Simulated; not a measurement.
# ZrSe2 monolayer (1T) under uniaxial strain along a, the zigzag direction, with the width clamped, part 2 of 2

Wanted: the shifts of the zone-centre modes of ZrSe2 monolayer (1T) with strain.

DFT PBE, scalar-relativistic, plane waves, PAW; PAW set soft_1.

So far. Step 4 (Tight relaxation): The largest force component left is 0.070 meV/Å, within the tolerances set.

## Step 5: Modes at rest

The force constants come from the linear response of the density to a displacement.

The modes at rest are the reference of the series.

Input file input.yaml:

```yaml
crystal:
  lattice:
    - [3.7988919932, 0.0, 0.0]
    - [-1.8994459966, 3.2899369724, 0.0]
    - [0.0, 0.0, 29.9272]
  atoms:
    - { symbol: Zr, position: [0.0, 0.0, 0.3341441899] }
    - { symbol: Se, position: [0.3333333333, 0.6666666667, 0.3870153633] }
    - { symbol: Se, position: [0.6666666667, 0.3333333333, 0.2812730165] }
  periodic: [true, true, false]
kpoints:
  mp_grid: { grid: [12, 12, 1] }
hamiltonian:
  xc: pbe
  pseudopotentials: { kind: paw, paw: { folder: soft_1 } }
scf:
  occupations: { method: fixed }
output:
  eigenvalues: true
phonons:
  method: dfpt
```

The run is started by

```
dft run input.yaml --threads 4 --pin off --max-ram 16384MiB --backend cpu --events-out ev --progress --plain --runs-dir out
```

Numbers of over 12 decimals in the logs are rounded to 6 here.

What it wrote:

```text
Warning: crystal.symmetry: narrowed to the stabiliser of the run's FFT grids — unitary ops 12 → 6. A phonons.method: dfpt run fills in the rows of the dynamical matrix that it does not solve by its symmetry operations, which is exact only for operations that map its FFT grids onto themselves: filled in by any other, the frequencies could depend on the order in which like atoms are typed, or, by more than the grids' own error, on where the crystal sits among the grids' points. Excluded: 6 operations. The run can therefore solve more perturbations, solve them on more k-points, or both, and cost more. [rest of the remark cut]
[...]
Crystal: 3 atoms, lattice volume = 374.034 Å³
Basis set: ecut = 420 eV, 7301 PW (Γ), exchange–correlation on 54×54×432 points (8 copies of the dense FFT grid, shifted against one another)
Bands: 27, of which v1, the nominal top of the filled ones, is band 22 counted from 1 (21 counted from 0)
Symmetry: 12 space group operations
k-points: 43 of 144 (irreducible under 2 space group operations, time reversal used)
[...]
SCF iter   1: F=—  HF=-15126.603773 eV  |F-HF|=—  |Δ(HF+E_count)|=         —  Δρ=1.75e-2  dr2=1.80e0  ethr=3.10e-3  ⟨swp⟩=6.9  Hψ=5089  notcnv=0  defer=122
[...]
SCF iter  10: F=-15126.106842 eV  HF=-15126.106842 eV  |F-HF|=8.73e-11  |Δ(HF+E_count)|=  3.24e-10  Δρ=4.88e-8  dr2=9.30e-12  ethr=1.00e-12  ⟨swp⟩=24.1  Hψ=10551  notcnv=0
SCF 1 converged in 10 iterations: F = -15126.106842 eV  dr2 = 9.30e-12
[...]
DFPT response loops at Γ: preconditioner auto → none (the input reference at scf.mixing.eps_inf says where Resta's filter doesn't serve); β = 0.50; Broyden in place of MSR1
SCF converged after 10 iterations
Free energy (F): -15126.106842 eV
[...]
Internal energy: -15126.106842 eV  (E = F + TS)
E sigma→0 (E₀):  -15126.106842 eV
Fermi energy:    -5.623202 eV
[...]
--- Band table (eV; the first three rows and the last of 43) ---
  k-point 0: bands = [... 18 lower, -8.1031, -6.7320, -5.6232, -5.6232, -4.4946, -4.4946, -3.9084, -1.1383, ... 1 higher]
  k-point 1: bands = [... 18 lower, -8.0695, -6.5474, -6.1955, -5.8740, -4.4215, -4.2203, -3.7489, -1.5822, ... 1 higher]
  k-point 2: bands = [... 18 lower, -7.9910, -7.1983, -6.3199, -6.2763, -4.5329, -3.7644, -3.4319, -2.0227, ... 1 higher]
  k-point 42: bands = [... 18 lower, -8.2130, -7.9049, -7.8968, -7.0567, -3.9471, -3.5196, -2.8687, -1.7804, ... 1 higher]
--- Phonons (Γ-DFPT): 6 representative perturbations + reference, on 43 of 144 k-points (Σ response iterations 30) ---
  ASR residual: 1.173e-4 → 0.000e0 eV/Å²; symmetrization residual: 2.932e-5 eV/Å²
  The last average, over the group as it would stand without the narrowing to the FFT grids, took up to 2.279e-6 eV/Å² of the zone centre's force constants
  ASR residual per site (eV/Å²): 1.17e-4 2.26e-5 2.82e-5
  Γ frequencies (cm⁻¹): 0.00 0.00 0.00 97.19 97.19 139.42 139.42 183.27 249.03
  non-analytic LO–TO correction: not included (Born effective charges unavailable; polar crystals: no LO–TO splitting at Γ)
```

Elapsed: 36 s, on 4 threads of AMD EPYC 9R45, shared host; peak memory 1.9 GiB; 2.3 min of CPU time.

The column dr2 measures how far the density is from self-consistency, as an energy; F and HF (Harris–Foulkes) agree once it is small.

Numbers from this step:

```
sum-rule residual before enforcement                    : 1.17e-4 eV/Å²
point group                                             : -3m
highest optical mode at the zone centre (no LO-TO term) : 249.0 cm⁻¹
lowest optical zone-centre mode                         : 97.19 cm⁻¹
```

Without the LO-TO term. Patterns of degenerate modes are one choice out of their space. The modes at Γ (shares of kinetic energy by element, %):

```tsv
mode	frequency (cm⁻¹)	symmetry	Zr %	Se %
1	0.0	acoustic	37	63
2	0.0	acoustic	37	63
3	0.0	acoustic	37	63
4	97.2	Eu	63	37
5	97.2	Eu	63	37
6	139.4	Eg	0	100
7	139.4	Eg	0	100
8	183.3	A1g	0	100
9	249.0	A2u	63	37
```

Displacements in mode 5 (97.2 cm⁻¹), the largest set to 1:
```
Zr1  0.18  1.00  0.00
Se2 -0.10 -0.58  0.00
Se3 -0.10 -0.58  0.00
```

Displacements in mode 9 (249.0 cm⁻¹), the largest set to 1:
```
Zr1  0.00  0.00  1.00
Se2  0.00  0.00 -0.58
Se3  0.00  0.00 -0.58
```

Before it was imposed, the acoustic sum rule was missed by 1.2e-4 eV/Å². Small misses are needed for a sound result but don't prove that mesh and cutoff are converged. The lowest optical mode is real, 97.2 cm⁻¹.

## Step 6: Relaxation of a member: uniaxial strain of +5 % along a, the zigzag direction, with the width clamped

The cell takes a uniaxial strain of +5 % along a, the zigzag direction, with the width clamped. The cell is held, and the atoms relax in it.

Input file input.yaml:

```yaml
crystal:
  lattice:
    - [3.9888365928, 0.0, 0.0]
    - [-1.9944182964, 3.2899369724, 0.0]
    - [0.0, 0.0, 29.9272]
  atoms:
    - { symbol: Zr, position: [0.0, 0.0, 0.3341441899] }
    - { symbol: Se, position: [0.3362535414, 0.6725070829, 0.3858596515] }
    - { symbol: Se, position: [0.6637464586, 0.3274929171, 0.2824287283] }
  periodic: [true, true, false]
kpoints:
  mp_grid: { grid: [12, 12, 1] }
hamiltonian:
  xc: pbe
  pseudopotentials: { kind: paw, paw: { folder: soft_1 } }
scf:
  occupations: { method: gaussian, width: 0.02 }
output:
  forces: true
  stress: true
  eigenvalues: true
relax:
  adjacent_minimum: "off"
  f_tol: 0.001
  max_steps: 60
```

What it wrote:

```text
[...]
--- Relaxed structure (4 steps of the walk, 3 accepted, 0 SCFs on fresh bases) ---
  F+E_penalty+E_count = -15126.05012025 eV   max|allowed force component| = 7.135e-4 eV/Å
  cell:  # Å, volume = 392.7353 Å³
    - [3.9888365928, 0.0, 0.0]
    - [-1.9944182964, 3.2899369724, 0.0]
    - [0.0, 0.0, 29.9272]
  atoms:
    - { symbol: Zr, position: [0, 0.0, 0.3341441899] }
    - { symbol: Se, position: [0.336922, 0.673844, 0.385568] }
    - { symbol: Se, position: [0.663078, 0.326156, 0.282720] }
[key lines of the parts left out:]
SCF converged after 5 iterations
Free energy (F): -15126.050120 eV
Fermi energy:    -5.387385 eV
P = ½ c Tr σ = -1.6871 N/m
```

The job ended after 12 s (4 threads; peak memory 0.98 GiB).

Step by step:

```tsv
step	energy less that of the first step (eV)	largest force component (eV/Å)
1	0.0000	0.0763
2	0.0023	0.1623
3	-0.0008	0.0032
4	-0.0008	0.0007
```

Relaxation step 2 was tried and not accepted.

The run keeps the 4 symmetry operations that it works with, so distortions that break them were not tested.

Final coordinates:

```xyz
3
Lattice="3.9888 0.0000 0.0000 -1.9944 3.2899 0.0000 0.0000 0.0000 29.9272" Properties=species:S:1:pos:R:3
Zr    0.0000    0.0000   10.0000
Se    0.0000    2.2169   11.5390
Se    1.9944    1.0730    8.4610
```

Numbers from this step:

| Item | Value |
| --- | --- |
| gap on the k-mesh | 0.6355 eV |
| area per atom | 4.374 Å² |

The largest force component left is 0.71 meV/Å.

## Step 7: Modes of this member: uniaxial strain of +5 % along a, the zigzag direction, with the width clamped

The zone-centre modes follow for uniaxial strain of +5 % along a, the zigzag direction, with the width clamped.

input.yaml, the sections that differ from step 6:

```yaml
crystal:
  lattice:
    - [3.9888365928, 0.0, 0.0]
    - [-1.9944182964, 3.2899369724, 0.0]
    - [0.0, 0.0, 29.9272]
  atoms:
    - { symbol: Zr, position: [0.0, 0.0, 0.3341441899] }
    - { symbol: Se, position: [0.3369221141, 0.6738442283, 0.3855681851] }
    - { symbol: Se, position: [0.6630778859, 0.3261557717, 0.2827201947] }
  periodic: [true, true, false]
scf:
  occupations: { method: fixed }
output:
  eigenvalues: true
phonons:
  method: dfpt
# kpoints, hamiltonian: as in step 6
# relax: removed
```

What it wrote:

```text
[...]
Crystal: 3 atoms, lattice volume = 392.735 Å³
Basis set: ecut = 420 eV, 7729 PW (Γ), exchange–correlation on 54×54×432 points (8 copies of the dense FFT grid, shifted against one another)
Bands: 27, of which v1, the nominal top of the filled ones, is band 22 counted from 1 (21 counted from 0)
Symmetry: 4 space group operations
k-points: 43 of 144 (irreducible under 2 space group operations, time reversal used)
[...]
SCF iter   1: F=—  HF=-15126.605654 eV  |F-HF|=—  |Δ(HF+E_count)|=         —  Δρ=1.79e-2  dr2=2.08e0  ethr=3.10e-3  ⟨swp⟩=6.3  Hψ=4917  notcnv=0  defer=121
[...]
SCF iter  11: F=-15126.050120 eV  HF=-15126.050120 eV  |F-HF|=2.91e-11  |Δ(HF+E_count)|=  1.38e-10  Δρ=4.76e-8  dr2=1.33e-11  ethr=1.00e-12  ⟨swp⟩=23.1  Hψ=9858  notcnv=0
SCF 1 converged in 11 iterations: F = -15126.050120 eV  dr2 = 1.33e-11
[...]
SCF converged after 11 iterations
Free energy (F): -15126.050120 eV
[...]
Internal energy: -15126.050120 eV  (E = F + TS)
E sigma→0 (E₀):  -15126.050120 eV
Fermi energy:    -5.704890 eV
[...]
--- Band table (eV; the first three rows and the last of 43) ---
  k-point 0: bands = [... 18 lower, -8.1775, -6.6388, -5.9463, -5.7049, -4.7794, -4.5186, -3.9083, -1.2955, ... 1 higher]
  k-point 1: bands = [... 18 lower, -8.3559, -6.4608, -6.2238, -6.2008, -4.5033, -4.4713, -3.7725, -1.6553, ... 1 higher]
  k-point 2: bands = [... 18 lower, -8.3044, -7.1696, -6.6174, -6.2274, -4.5503, -4.0399, -3.5221, -2.0879, ... 1 higher]
  k-point 42: bands = [... 18 lower, -8.3129, -7.9576, -7.7563, -6.9879, -4.0496, -3.5166, -3.4869, -1.8467, ... 1 higher]
[...]
ASR residual: 7.242e-5 → 0.000e0 eV/Å²; symmetrization residual: 1.714e-5 eV/Å²
[...]
ASR residual per site (eV/Å²): 3.41e-5 6.99e-5 7.24e-5
  Γ frequencies (cm⁻¹): 0.00 0.00 0.00 84.88 94.68 135.91 140.30 176.07 235.41
[...]
```

It took 56 s on 4 threads; peak memory 1.9 GiB; 3.5 min of CPU time.

Numbers from this step:

* gap on the k-mesh: 0.6354 eV
* sum-rule residual before enforcement: 7.24e-5 eV/Å²
* point group: 2/m
* highest optical mode at the zone centre (no LO-TO term): 235.4 cm⁻¹
* lowest optical zone-centre mode: 84.88 cm⁻¹

Without the LO-TO term. Patterns of degenerate modes are one choice out of their space. Modes at Γ, with each element's share of the kinetic energy:

```tsv
mode	frequency (cm⁻¹)	symmetry	Zr %	Se %
1	0.0	acoustic	37	63
2	0.0	acoustic	37	63
3	0.0	acoustic	37	63
4	84.9	Au	63	37
5	94.7	Bu	63	37
6	135.9	Bg	0	100
7	140.3	Ag	0	100
8	176.1	Ag	0	100
9	235.4	Bu	63	37
```

The lowest optical mode is real, 84.9 cm⁻¹, and the highest lies at 235.4 cm⁻¹.

For the highest optical mode at the zone centre (no LO-TO term), step 5 gave 249 cm⁻¹; this run, with strain 5 %, gives 235 cm⁻¹ (-5 %).

## Step 8: A member of the series: uniaxial strain of -3 % along a, the zigzag direction, with the width clamped

The cell takes a uniaxial strain of -3 % along a, the zigzag direction, with the width clamped. The cell is held, and the atoms relax in it.

Input file input.yaml:

```yaml
crystal:
  lattice:
    - [3.6849252335, 0.0, 0.0]
    - [-1.8424626167, 3.2899369724, 0.0]
    - [0.0, 0.0, 29.9272]
  atoms:
    - { symbol: Zr, position: [0.0, 0.0, 0.3341441899] }
    - { symbol: Se, position: [0.3317016758, 0.6634033516, 0.3875862513] }
    - { symbol: Se, position: [0.6682983242, 0.3365966484, 0.2807021285] }
  periodic: [true, true, false]
kpoints:
  mp_grid: { grid: [12, 12, 1] }
hamiltonian:
  xc: pbe
  pseudopotentials: { kind: paw, paw: { folder: soft_1 } }
scf:
  occupations: { method: gaussian, width: 0.02 }
output:
  forces: true
  stress: true
  eigenvalues: true
relax:
  adjacent_minimum: "off"
  f_tol: 0.001
  max_steps: 60
```

What it wrote:

```text
[...]
Crystal: 3 atoms, lattice volume = 362.813 Å³
Basis set: ecut = 420 eV, 7113 PW (Γ), exchange–correlation on 50×54×432 points (8 copies of the dense FFT grid, shifted against one another)
Bands: 27, of which v1, the nominal top of the filled ones, is band 22 counted from 1 (21 counted from 0)
Symmetry: 4 space group operations
[...]
--- Relaxed structure (5 steps of the walk, 4 accepted, 0 SCFs on fresh bases) ---
  F+E_penalty+E_count = -15126.08287254 eV   max|allowed force component| = 1.570e-5 eV/Å
  cell:  # Å, volume = 362.8126 Å³
    - [3.6849252335, -2.800150845799424e-11, 0.0]
    - [-1.842462616725, 3.289937, 0.0]
    - [0.0, 0.0, 29.9272]
  atoms:
    - { symbol: Zr, position: [0, 0, 0.3341441899] }
    - { symbol: Se, position: [0.330876, 0.661753, 0.387869] }
    - { symbol: Se, position: [0.669124, 0.338247, 0.280419] }
[key lines of the parts left out:]
SCF converged after 5 iterations
Free energy (F): -15126.082873 eV
Fermi energy:    -5.290642 eV
P = ½ c Tr σ = 1.2604 N/m
```

Wall time 12 s (4 threads); peak memory 0.93 GiB; 46 s of CPU time.

The steps of the relaxation:

```tsv
step	energy less that of the first step (eV)	largest force component (eV/Å)
1	0.0000	0.0887
2	0.0030	0.1958
3	-0.0009	0.0038
4	-0.0009	0.0021
5	-0.0009	0.0000
```

Relaxation step 2 was tried and not accepted.

The run keeps the 4 symmetry operations that it works with, so distortions that break them were not tested.

The atoms that moved most (Å):

```tsv
atom	dx	dy	dz	length
Se3	0.000	0.005	-0.008	0.010
Se2	0.000	-0.005	0.008	0.010
```

Final coordinates:

```xyz
3
Lattice="3.6849 0.0000 0.0000 -1.8425 3.2899 0.0000 0.0000 0.0000 29.9272" Properties=species:S:1:pos:R:3
Zr    0.0000    0.0000   10.0000
Se    0.0000    2.1771   11.6078
Se    1.8425    1.1128    8.3922
```

Numbers from this step:

```yaml
gap_on_the_k_mesh: 0.1802 eV
area_per_atom: 4.041 Å²
```

The largest force component left is 0.016 meV/Å.

## Step 9: Modes of this member: uniaxial strain of -3 % along a, the zigzag direction, with the width clamped

The zone-centre modes follow for uniaxial strain of -3 % along a, the zigzag direction, with the width clamped.

input.yaml, the sections that differ from step 8:

```yaml
crystal:
  lattice:
    - [3.6849252335, 0.0, 0.0]
    - [-1.8424626167, 3.2899369724, 0.0]
    - [0.0, 0.0, 29.9272]
  atoms:
    - { symbol: Zr, position: [0.0, 0.0, 0.3341441899] }
    - { symbol: Se, position: [0.3308764586, 0.6617529173, 0.387869414] }
    - { symbol: Se, position: [0.6691235414, 0.3382470827, 0.2804189658] }
  periodic: [true, true, false]
output:
  eigenvalues: true
phonons:
  method: dfpt
# kpoints, hamiltonian, scf: as in step 8
# relax: removed
```

What it wrote:

```text
[...]
Crystal: 3 atoms, lattice volume = 362.813 Å³
Basis set: ecut = 420 eV, 7113 PW (Γ), exchange–correlation on 54×54×432 points (8 copies of the dense FFT grid, shifted against one another)
Bands: 27, of which v1, the nominal top of the filled ones, is band 22 counted from 1 (21 counted from 0)
Symmetry: 4 space group operations
[...]
k-point 2: bands = [... 18 lower, -7.7427, -7.2140, -6.3749, -6.0240, -4.5582, -3.5585, -3.3738, -1.9694, ... 1 higher]
  k-point 42: bands = [... 18 lower, -8.1434, -7.9864, -7.8384, -7.0833, -3.8745, -3.5356, -2.4348, -1.7380, ... 1 higher]
[...]
ASR residual: 2.574e-5 → 0.000e0 eV/Å²; symmetrization residual: 1.103e-5 eV/Å²
[...]
ASR residual per site (eV/Å²): 2.50e-5 2.57e-5 2.30e-5
  Γ frequencies (cm⁻¹): 0.00 0.00 0.00 89.75 96.71 138.82 139.83 187.74 257.43
[...]
[key lines of the parts left out:]
SCF converged after 11 iterations
Free energy (F): -15126.082873 eV
Fermi energy:    -5.290644 eV
```

It took 50 s on 4 threads; peak memory 1.8 GiB; 3.1 min of CPU time.

Numbers from this step:

```
sum-rule residual before enforcement                    : 2.57e-5 eV/Å²
highest optical mode at the zone centre (no LO-TO term) : 257.4 cm⁻¹
lowest optical zone-centre mode                         : 89.75 cm⁻¹
```

Without the LO-TO term. Patterns of degenerate modes are one choice out of their space. Modes at Γ, with each element's share of the kinetic energy:

```tsv
mode	frequency (cm⁻¹)	symmetry	Zr %	Se %
1	0.0	acoustic	37	63
2	0.0	acoustic	37	63
3	0.0	acoustic	37	63
4	89.8	Au	63	37
5	96.7	Bu	63	37
6	138.8	Ag	0	100
7	139.8	Bg	0	100
8	187.7	Ag	0	100
9	257.4	Bu	63	37
```

Displacements in mode 4 (89.8 cm⁻¹), the largest set to 1:
```
Zr1  1.00  0.00  0.00
Se2 -0.58  0.00  0.00
Se3 -0.58  0.00  0.00
```

Displacements in mode 6 (138.8 cm⁻¹), the largest set to 1:
```
Zr1  0.00  0.00  0.00
Se2  0.00  1.00  0.05
Se3  0.00 -1.00 -0.05
```

The lowest optical mode is real, 89.8 cm⁻¹, and the highest lies at 257.4 cm⁻¹.

## Step 10: The series together

The members are set side by side, also those not shown above.

Energies are extrapolated to zero smearing, and E0 is that at rest; the cell is clamped and the atoms are relaxed. State of the crystal along the series:

```tsv
strain (%)	E - E0 (meV/atom)	gap on mesh (eV)
-3	7.99	0.1802
-2	3.482	0.2939
-1	0.8553	0.4015
0	0	0.5026
1	0.8144	0.5295
2	3.202	0.5562
3	7.07	0.5829
4	12.33	0.6094
5	18.91	0.6354
```

Optical modes are counted from below at rest and tracked from member to member by their patterns, and modes that stay within 0.3 cm⁻¹ of each other stand once; labels, where given, are those at rest, then, where named, those of the strained cell; the cell is clamped and the atoms are relaxed. Optical modes along the series:

```tsv
strain (%)	optical mode 1 Eu to Au single part (cm⁻¹)	optical mode 2 Eu to Bu single part (cm⁻¹)	optical mode 3 Eg to Bg single part (cm⁻¹)	optical mode 4 Eg to Ag single part (cm⁻¹)	optical mode 5 A1g to Ag (cm⁻¹)	optical mode 6 A2u to Bu (cm⁻¹)
-3	89.75	96.71	139.8	138.8	187.7	257.4
-2	94.1	97.03	139.8	139	186.2	254.7
-1	96.44	97.25	139.7	139.3	184.8	251.9
0	97.19	97.19	139.4	139.4	183.3	249
1	96.67	97.09	139	139.6	181.8	246.2
2	95.11	96.78	138.4	139.8	180.3	243.4
3	92.58	96.29	137.7	140	178.9	240.7
4	89.17	95.6	136.9	140.2	177.4	238
5	84.88	94.68	135.9	140.3	176.1	235.4
```

Value and slope at zero strain of a cubic (a lower polynomial where under five rows exist) through the rows within 2 % of rest. Slopes at rest:

```tsv
mode	frequency (cm⁻¹)	shift per percent of strain (cm⁻¹)
optical mode 1 Eu to Au single part	97.2	0.07
optical mode 2 Eu to Bu single part	97.2	-0.09
optical mode 3 Eg to Bg single part	139.4	-0.37
optical mode 4 Eg to Ag single part	139.4	0.18
optical mode 5 A1g to Ag	183.3	-1.49
optical mode 6 A2u to Bu	249	-2.83
```

## Step 11: Outcome

```json
{
 "members": "9",
 "highest optical mode at the zone centre (no LO-TO term), at rest": "249.0 cm⁻¹",
 "optical mode 3 Eg to Bg single part, shift per percent": "-0.37 cm⁻¹",
 "optical mode 4 Eg to Ag single part, shift per percent": "0.18 cm⁻¹",
 "optical mode 5 A1g to Ag, shift per percent": "-1.49 cm⁻¹",
 "optical mode 6 A2u to Bu, shift per percent": "-2.83 cm⁻¹"
}
```

**Reading.** The strain lowers the symmetry: the level at 139.4 cm⁻¹ splits, into 135.9 and 140.3 cm⁻¹ at +5 %. Within 2 % of rest optical mode 1 Eu to Au single part, optical mode 2 Eu to Bu single part and optical mode 3 Eg to Bg single part bend away from a straight line, so a single slope holds only near rest. The fastest shift in the table of slopes is -2.8 cm⁻¹ for each percent (optical mode 6 A2u to Bu). The width is clamped, so the contraction across the strain that a free sheet shows is left out. These are harmonic frequencies at zero temperature: anharmonic shifts, linewidths and thermal expansion are left out. The starting cell was built on a prototype and not taken from a measurement. Only the zone centre was solved, so an instability at another wavevector cannot show here. In a sheet the LO-TO splitting vanishes at the zone centre, so no such term is missing here.

[Logs are printed without paths, hosts, clocks, repeated set-up lines and the standing remarks that a program may print on its own settings, such as how far it seeks lower states.]

[Hosts, paths, dates, database ids (printed as entryN), source tags and the programs' standing remarks are cut or masked in the printed files.]
